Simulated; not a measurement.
# Simulated STM of Pt(321), part 3 of 3

Aim: Tersoff-Hamann images and vacuum spectra of Pt(321).

Plane-wave DFT, PBE-D3(BJ), built-in PAW (the session's first sound run).

So far, work function, upper face (eV): step 2 (relaxing the slab) 5.37; step 3 (band densities for the images) 5.36.

**4. Another functional: hamiltonian.xc = "lda"**

This step: plane-wave DFT, LDA, built-in PAW; Tersoff-Hamann images, but for the change named below.

The geometry is kept and the functional is LDA; other changes against the main runs: but for the change named below files and no dispersion term, which doesn't act on the electrons.

Input file input.yaml:

```yaml
crystal:
  lattice:
    - [4.8009999, 0.0, 0.0]
    - [-1.6003333, 5.98789891, 0.0]
    - [0.0, 0.0, 25.9051445805]
  atoms:
    - { symbol: Pt, position: [0.28571429, 0.35714286, 0.3281201529] }
    - { symbol: Pt, position: [0.71428571, 0.14285714, 0.3483413114] }
    - { symbol: Pt, position: [0.14285714, 0.92857143, 0.3685624698] }
    - { symbol: Pt, position: [0.57142857, 0.71428571, 0.3887836283] }
    - { symbol: Pt, position: [0.0, 0.5, 0.4090047868] }
    - { symbol: Pt, position: [0.42857143, 0.28571429, 0.4292259453] }
    - { symbol: Pt, position: [0.8557958076, 0.0691272913, 0.4509516811] }
    - { symbol: Pt, position: [0.2867219089, 0.8531143323, 0.4712520918] }
    - { symbol: Pt, position: [0.7188084457, 0.6358559938, 0.4907824096] }
    - { symbol: Pt, position: [0.142001927, 0.4215794742, 0.512284651] }
    - { symbol: Pt, position: [0.5689692852, 0.2131583545, 0.5320164067] }
    - { symbol: Pt, position: [0.0002576473, -0.0035392512, 0.5517043925] }
    - { symbol: Pt, position: [0.4319725664, 0.7762644725, 0.569831102] }
    - { symbol: Pt, position: [0.8703175171, 0.5612141184, 0.5960171897] }
    - { symbol: Pt, position: [0.2930436282, 0.358452539, 0.6191240892] }
    - { symbol: Pt, position: [0.7209886953, 0.1469664084, 0.6344419385] }
    - { symbol: Pt, position: [0.1528463494, 0.9325639496, 0.6516584807] }
    - { symbol: Pt, position: [0.58201194, 0.7303860396, 0.6674719118] }
kpoints:
  mp_grid: { grid: [14, 10, 1] }
hamiltonian:
  xc: lda
scf:
  occupations: { method: fermi_dirac, width: 0.05 }
  convergence: { dr2_threshold: 1.0e-09 }
  n_extra_bands: 34
efield:
  axis: 3
  dipole_correction: true
  ramp_position: 0.97
  ramp_width: 0.06
output:
  band_densities: [{ e_range: [-0.5, 0] }, { e_range: [0, 0.5] }]
  write_potential: true
  write_density: true
  volumetric_format: npy
```

Launch:

```bash
$ dft run input.yaml --threads 8 --pin off --max-ram 12288MiB --backend cpu --events-out ev --progress --plain --runs-dir out
```

Numbers of over 12 decimals in the logs are rounded to 6 here.

Log:

```text
[...]
Crystal: 18 atoms, lattice volume = 744.719 Å³
Basis set: ecut = 420 eV, 14511 PW (Γ)
Bands: 196, of which v1, the nominal top of the filled ones, is band 162 counted from 1 (161 counted from 0)
Symmetry: 1 space group operations
[...]
k-points: 72 of 140 (time reversal used)
[...]
SCF iter   1: F=—  HF=-220400.731125 eV  |F-HF|=—  |Δ(HF+E_count)|=         —  Δρ=9.73e-3  dr2=4.64e0  ethr=1.77e-3  p=-0.023 e·Å  D=-5.54e-3 V/Å  ΔV_dip=0.14 eV  dr2_dipole=1.90e-1  V_vac-E_F(+/−)=5.42/5.28 eV  ⟨swp⟩=8.2  Hψ=60110  notcnv=0  defer=867
[...]
SCF iter  13: F=-220400.601857 eV  HF=-220400.601857 eV  |F-HF|=1.46e-10  |Δ(HF+E_count)|=   1.19e-9  Δρ=2.14e-7  dr2=8.15e-10  ethr=1.00e-12  p=-0.010 e·Å  D=-2.38e-3 V/Å  ΔV_dip=0.06 eV  dr2_dipole=2.78e-11  V_vac-E_F(+/−)=5.75/5.69 eV  ⟨swp⟩=14.3  Hψ=58214  notcnv=0
SCF 1 converged in 13 iterations: F = -220400.601857 eV  dr2 = 8.15e-10
[...]
SCF converged after 13 iterations
Free energy (F): -220400.601857 eV
[...]
Internal energy: -220400.318018 eV  (E = F + TS)
E sigma→0 (E₀):  -220400.459938 eV
Entropy (-TS):   -0.283838 eV (-15.769 meV/atom)
Fermi energy:    4.703732 eV
Dipole field:    D = -0.002380 V/Å  (p = -0.009793 e·Å, saw-weighted, corrected)
Work function:   Φ+ = 5.7471 eV   Φ− = 5.6855 eV
[...]
--- Band table (eV; the first three rows and the last of 72) ---
  k-point 0: bands = [... 158 lower, 4.4505, 4.5594, 4.5965, 4.6110, 4.7036, 4.8707, 4.9345, 5.1537, ... 30 higher]
  k-point 1: bands = [... 158 lower, 4.4553, 4.5379, 4.5726, 4.6506, 4.7091, 4.8527, 4.9018, 4.9888, ... 30 higher]
  k-point 2: bands = [... 158 lower, 4.5188, 4.5689, 4.6061, 4.6649, 4.6922, 4.7879, 4.8326, 4.8537, ... 30 higher]
  k-point 71: bands = [... 158 lower, 4.5726, 4.6464, 4.6725, 4.7181, 4.7380, 4.8632, 4.9478, 5.0464, ... 30 higher]
--- Band densities, each state counted as filled ---
  window                                       electrons  max residual (eV)  cut levels
  e_range: [-0.5, 0]                           17.157143             3.4e-6           0
  e_range: [0, 0.5]                            11.571429             1.4e-5           0
```

It took 5.2 min on 8 threads of Arm Neoverse V2, shared host; peak memory 9.2 GiB.

This step gave:

| Quantity | Value |
| --- | --- |
| energy at zero smearing | -220400.4599 eV |
| work function, upper face | 5.747 eV |
| work function, lower face | 5.685 eV |
| dipole along the normal | -0.009793 e·Å |
| decay constant at -0.5 V | 1.352 Å⁻¹ |
| decay constant at +0.5 V | 1.261 Å⁻¹ |
| step between the vacuum levels | 0.06164 eV |

Tip height over the top atom over a1 and a2. Constant current at the density 2.234e-04 e/Å^3, sample bias -0.5 V.

Ten even steps from '_' (1.57 Å) to '@' (2.92 Å):
```
################**##########********
####################%%%%%%%%########
##############%%%%%%%%%%%%%%%%%%####
############%%%%%%@@@@@@@@@@%%%%%%##
############%%%%@@@@@@@@@@@@@@%%%%##
##**########%%@@@@@@@@@@@@@@@@%%####
********####%%@@@@@@@@@@@@@@%%%%####
++++++****##%%%%@@@@@@@@@@@@%%####**
====++++**##%%%%@@@@@@@@@@%%%%##**++
----==++++**##%%%%%%%%%%%%####**++==
::::--==++****####%%%%####****++==--
....::--==++++****####****++==--::..
____..::--====++++++++++++==--::..__
______..::::--==========----::....__
________..::::::------::::::::....__
________....::::::::::::::::::::....
........::::::::::::::::----::::::..
..::::------------------------::::::
::----==========----------------::::
====++++++++++++========------------
++++**********++++==================
******####******++++++++++++++++++++
**############**********************
```
Columns: a1 from 0 to 0.944; rows upwards: a2 from 0 to 0.978.

Tip height over the top atom over a1 and a2. Constant current at the density 2.812e-04 e/Å^3, sample bias +0.5 V.

Ten even steps from '_' (1.61 Å) to '@' (2.97 Å):
```
********************##########******
****************######%%%%%%######**
************######%%%%%%%%%%%%%%####
**********####%%%%%%@@@@@@@@%%%%####
**********####%%%%@@@@@@@@@@@@%%####
****++****####%%@@@@@@@@@@@@@@%%####
++++++++**####%%@@@@@@@@@@@@@@%%##**
++====++****##%%@@@@@@@@@@@@%%##****
==--====++**##%%%%@@@@@@@@%%%%##**++
--::----++**####%%%%%%%%%%####**++==
....::--==++**######%%####****++--::
____..::--==++************++==--::..
______..::--==++++++++++++==--::..__
________..::----========----::....__
________....::::------::::::::....__
________......::::::::::::::::......
................::::::::::::::::::..
....::::::::::::::::::::::----::::::
::::------------------------------::
----============--------======------
======++++++++======================
++++++++++++++++++++++++++++++++++++
++********************************++
```
Columns: a1 from 0 to 0.944; rows upwards: a2 from 0 to 0.978.

The work function comes to 5.75 eV, +0.38 eV from the first level.

**5. Another functional: hamiltonian.xc = "r2scan"**

This step: plane-wave DFT, r2SCAN, built-in PAW; Tersoff-Hamann images, but for the change named below.

The geometry is kept and the functional is r2SCAN; other changes against the main runs: but for the change named below files, cutoff 420 → 500 and no dispersion term, which doesn't act on the electrons.

Edit input.yaml of step 4 so:

```diff
@@ -27,3 +27,3 @@
 hamiltonian:
-  xc: lda
+  xc: r2scan
 scf:
```

Log:

```text
[...]
Crystal: 18 atoms, lattice volume = 744.719 Å³
Basis set: ecut = 500 eV, 18889 PW (Γ), exchange–correlation on 144×192×768 points (64 copies of the dense FFT grid, shifted against one another)
Bands: 196, of which v1, the nominal top of the filled ones, is band 162 counted from 1 (161 counted from 0)
Symmetry: 1 space group operations
[...]
k-points: 72 of 140 (time reversal used)
[...]
SCF iter   1: F=—  HF=-225654.890403 eV  |F-HF|=—  |Δ(HF+E_count)|=         —  Δρ=1.24e-2  dr2=3.76e0  dr2_τ=2.73e-1  ethr=1.77e-3  p=-0.023 e·Å  D=-5.54e-3 V/Å  ΔV_dip=0.14 eV  dr2_dipole=2.14e-1  V_vac-E_F(+/−)=5.53/5.38 eV  ⟨swp⟩=8.5  Hψ=61107  notcnv=0  defer=850
[...]
SCF iter  19: F=-225654.886962 eV  HF=-225654.886962 eV  |F-HF|=4.66e-10  |Δ(HF+E_count)|=  1.46e-10  Δρ=7.04e-8  dr2=1.62e-10  dr2_τ=4.96e-12  ethr=1.00e-12  p=-0.010 e·Å  D=-2.54e-3 V/Å  ΔV_dip=0.07 eV  dr2_dipole=6.91e-12  V_vac-E_F(+/−)=5.40/5.34 eV  ⟨swp⟩=6.1  Hψ=39295  notcnv=0
SCF 1 converged in 19 iterations: F = -225654.886962 eV  dr2 = 1.62e-10
[...]
SCF converged after 19 iterations
an eigenvalue changed by more than its tolerance at an iteration that met the thresholds in force, so the SCF went on 2 times, its first undamped step at iteration 15: the last check found none over its tolerance
Free energy (F): -225654.886962 eV
[...]
Internal energy: -225654.630743 eV  (E = F + TS)
E sigma→0 (E₀):  -225654.758852 eV
Entropy (-TS):   -0.256219 eV (-14.234 meV/atom)
Fermi energy:    4.951902 eV
Dipole field:    D = -0.002540 V/Å  (p = -0.010453 e·Å, saw-weighted, corrected)
Work function:   Φ+ = 5.4010 eV   Φ− = 5.3352 eV
[...]
--- Band table (eV; the first three rows and the last of 72) ---
  k-point 0: bands = [... 158 lower, 4.6749, 4.7656, 4.8416, 4.8633, 4.9512, 5.1662, 5.2101, 5.4399, ... 30 higher]
  k-point 1: bands = [... 158 lower, 4.6726, 4.7583, 4.8140, 4.8967, 4.9725, 5.1406, 5.1888, 5.2642, ... 30 higher]
  k-point 2: bands = [... 158 lower, 4.7562, 4.8002, 4.8504, 4.9089, 4.9440, 5.0528, 5.1000, 5.1462, ... 30 higher]
  k-point 71: bands = [... 158 lower, 4.7933, 4.8669, 4.9115, 4.9785, 4.9953, 5.1341, 5.2224, 5.3306, ... 30 higher]
--- Band densities, each state counted as filled ---
  window                                       electrons  max residual (eV)  cut levels
  e_range: [-0.5, 0]                           16.085714             2.7e-6           0
  e_range: [0, 0.5]                            11.371429             1.3e-4           0
```

Run time: 13 min. Hardware: 8 threads; peak memory 11 GiB; 1.8 h of CPU time.

Numbers from this step:

| Property | Result |
| --- | --- |
| energy at zero smearing | -225654.7589 eV |
| work function, upper face | 5.401 eV |
| work function, lower face | 5.335 eV |
| dipole along the normal | -0.01045 e·Å |
| decay constant at -0.5 V | 1.335 Å⁻¹ |
| decay constant at +0.5 V | 1.228 Å⁻¹ |
| step between the vacuum levels | 0.06580 eV |

Tip height over the top atom over a1 and a2. Constant current at the density 1.940e-04 e/Å^3, sample bias -0.5 V.

Ten even steps from '0' (1.62 Å) to '9' (2.92 Å):
```
777777777777777767
777777777888888777
777777788899988877
777777888999998887
777777889999999887
766777889999999877
666677889999998876
555667889999998776
445567788999988765
334456788888877654
223456677887776543
112345666777655431
001234555665543210
000123344444432110
000012233333322110
000011222222222211
000112222222222221
111222222223333221
223333333333333222
334444444333333322
445555554444433333
556666655544444444
666777666555555555
677777766666666666
```
Columns: a1 from 0 to 0.944; rows upwards: a2 from 0 to 0.958.

Tip height over the top atom over a1 and a2. Constant current at the density 2.863e-04 e/Å^3, sample bias +0.5 V.

Ten even steps from '0' (1.64 Å) to '9' (2.96 Å):
```
666666666777777766
666666777788888776
666667778889988877
666667788999999877
666667789999999877
666667789999999877
555567789999998876
544566789999998766
444456788999988765
333456778888877654
222345677787776543
111234566776655421
000123455665543210
000122344444432110
000012233333222100
000011222222221110
000011112222222211
111112222222222221
222222222222333222
233333333333333332
334444444334444333
445555544444444444
555555555555555555
566666666666666665
```
Columns: a1 from 0 to 0.944; rows upwards: a2 from 0 to 0.958.

The work function comes to 5.40 eV, +0.04 eV from the first level.

**6. Varying the input**

This step: plane-wave DFT, PBE-D3(BJ), built-in PAW; Tersoff-Hamann images.

A run with a changed input: it repeats the earlier run that gave the images with kpoints.mp_grid.grid from [14, 10, 1] to [4, 3, 1]; its output block differs too.

Edit input.yaml of step 5 so:

```diff
@@ -25,5 +25,6 @@
 kpoints:
-  mp_grid: { grid: [14, 10, 1] }
+  mp_grid: { grid: [4, 3, 1] }
 hamiltonian:
-  xc: r2scan
+  xc: pbe
+  dispersion: d3bj
 scf:
```

Log:

```text
[...]
Crystal: 18 atoms, lattice volume = 744.719 Å³
Basis set: ecut = 420 eV, 14511 PW (Γ)
Bands: 196, of which v1, the nominal top of the filled ones, is band 162 counted from 1 (161 counted from 0)
Symmetry: 1 space group operations
[...]
k-points: 7 of 12 (time reversal used)
[...]
SCF iter   1: F=—  HF=-225418.289527 eV  |F-HF|=—  |Δ(HF+E_count)|=         —  Δρ=9.68e-3  dr2=5.20e0  ethr=1.77e-3  p=-0.023 e·Å  D=-5.54e-3 V/Å  ΔV_dip=0.14 eV  dr2_dipole=1.94e-1  V_vac-E_F(+/−)=5.11/4.96 eV  ⟨swp⟩=8.3  Hψ=5705  notcnv=0  defer=115
[...]
SCF iter  14: F=-225418.168285 eV  HF=-225418.168285 eV  |F-HF|=1.16e-10  |Δ(HF+E_count)|=   1.28e-9  Δρ=1.50e-7  dr2=4.14e-10  ethr=1.00e-12  p=-0.009 e·Å  D=-2.09e-3 V/Å  ΔV_dip=0.05 eV  dr2_dipole=3.06e-11  V_vac-E_F(+/−)=5.37/5.32 eV  ⟨swp⟩=15.7  Hψ=4901  notcnv=0
SCF 1 converged in 14 iterations: F = -225418.168285 eV  dr2 = 4.14e-10
[...]
SCF converged after 14 iterations
Free energy (F): -225418.168285 eV
[...]
Internal energy: -225417.905169 eV  (E = F + TS)
E sigma→0 (E₀):  -225418.036727 eV
Entropy (-TS):   -0.263116 eV (-14.618 meV/atom)
Fermi energy:    5.074044 eV
Dipole field:    D = -0.002094 V/Å  (p = -0.008617 e·Å, saw-weighted, corrected)
Work function:   Φ+ = 5.3717 eV   Φ− = 5.3174 eV
[...]
--- Band table (eV; the first three rows and the last of 7) ---
  k-point 0: bands = [... 158 lower, 4.8187, 4.9207, 4.9702, 4.9810, 5.0728, 5.2516, 5.3098, 5.5254, ... 30 higher]
  k-point 1: bands = [... 158 lower, 4.9086, 4.9458, 4.9901, 5.0356, 5.0857, 5.1491, 5.1859, 5.2750, ... 30 higher]
  k-point 2: bands = [... 158 lower, 4.8415, 4.9776, 5.0188, 5.0689, 5.1647, 5.2170, 5.2392, 5.3516, ... 30 higher]
  k-point 6: bands = [... 158 lower, 4.9060, 5.0237, 5.0333, 5.1018, 5.2108, 5.2315, 5.3051, 5.3640, ... 30 higher]
--- Band densities, each state counted as filled ---
  window                                       electrons  max residual (eV)  cut levels
  e_range: [-0.5, 0]                           17.000000             2.3e-6           0
  e_range: [0, 0.5]                            11.166667             2.0e-5           0
```

Run time: 33 s. Hardware: 8 threads; peak memory 4.2 GiB; 4.4 min of CPU time.

| quantity | this run | earlier run | difference |
| --- | --- | --- | --- |
| work function, upper face (eV) | 5.372 | 5.365 | 0.0069 |
| work function, lower face (eV) | 5.317 | 5.307 | 0.010 |
| dipole along the normal (e·Å) | -0.008617 | -0.009165 | 5.5e-4 |
| decay constant at -0.5 V (Å⁻¹) | 1.304 | 1.304 | -8.6e-5 |
| corrugation at -0.5 V, setpoint from 2.5 Å (Å) | 1.386 | 1.399 | -0.013 |
| decay constant at +0.5 V (Å⁻¹) | 1.220 | 1.207 | 0.013 |
| corrugation at +0.5 V, setpoint from 2.5 Å (Å) | 1.338 | 1.412 | -0.075 |

What moves beyond 0.01 in its unit (for the dipole 0.5 % and 5e-5 e·Å, for corrugations under 0.1 Å a tenth of their size): dipole along the normal (+0.000547 e·Å), corrugation at +0.5 V, setpoint from 2.5 Å (-0.0746 Å), decay constant at +0.5 V (+0.013 Å⁻¹), corrugation at -0.5 V, setpoint from 2.5 Å (-0.0129 Å) and work function, lower face (+0.0104 eV).

The change shows in the results, which are not taken further.

**7. What came out**

* work function: 5.36 eV
* filled states, sample bias -0.1 V, setpoint the mean density at 4 Å: corrugation 0.96 Å, highest over Pt
* filled states, sample bias -0.5 V, setpoint the mean density at 2.5 Å: corrugation 1.4 Å, highest over Pt
* filled states, sample bias -0.5 V, setpoint the mean density at 4 Å: corrugation 0.86 Å, highest over Pt
* filled states, sample bias -1 V, setpoint the mean density at 2.5 Å: corrugation 1.3 Å, highest over Pt
* filled states, sample bias -1 V, setpoint the mean density at 4 Å: corrugation 0.81 Å, highest over Pt
* empty states, sample bias +0.1 V, setpoint the mean density at 4 Å: corrugation 0.92 Å, highest over Pt
* empty states, sample bias +0.5 V, setpoint the mean density at 2.5 Å: corrugation 1.4 Å, highest over Pt
* empty states, sample bias +0.5 V, setpoint the mean density at 4 Å: corrugation 0.76 Å, highest over Pt
* empty states, sample bias +1 V, setpoint the mean density at 2.5 Å: corrugation 1.2 Å, highest over Pt
* empty states, sample bias +1 V, setpoint the mean density at 4 Å: corrugation 0.67 Å, highest over Pt

In words: The bright spots lie over Pt in the filled states and over Pt in the empty states, with corrugations from 0.67 to 1.4 Å. Between 3 and 5 Å the density falls as exp(−2κz) with κ from 1.19 to 1.33 Å⁻¹, so the current drops by a factor of 11 to 14 per ångström. On this stepped face the corrugation is mostly the profile of the step. Windows of 0.1 eV or less hold few states of the mesh, so their images are sensitive to sampling. The Tersoff-Hamann model takes an s-wave tip and leaves out forces between tip and sample. Images nearer than 3 Å are at the edge of what it can describe. The in-plane cell was held at the value typed in, not relaxed. Spin-orbit coupling is left out, which matters for the bands of elements this heavy.

[Logs are printed without paths, hosts, clocks, repeated set-up lines and the standing remarks that a program may print on its own settings, such as how far it seeks lower states.]

[Hosts, paths, dates, database ids (printed as entryN), source tags and the programs' standing remarks are cut or masked in the printed files.]
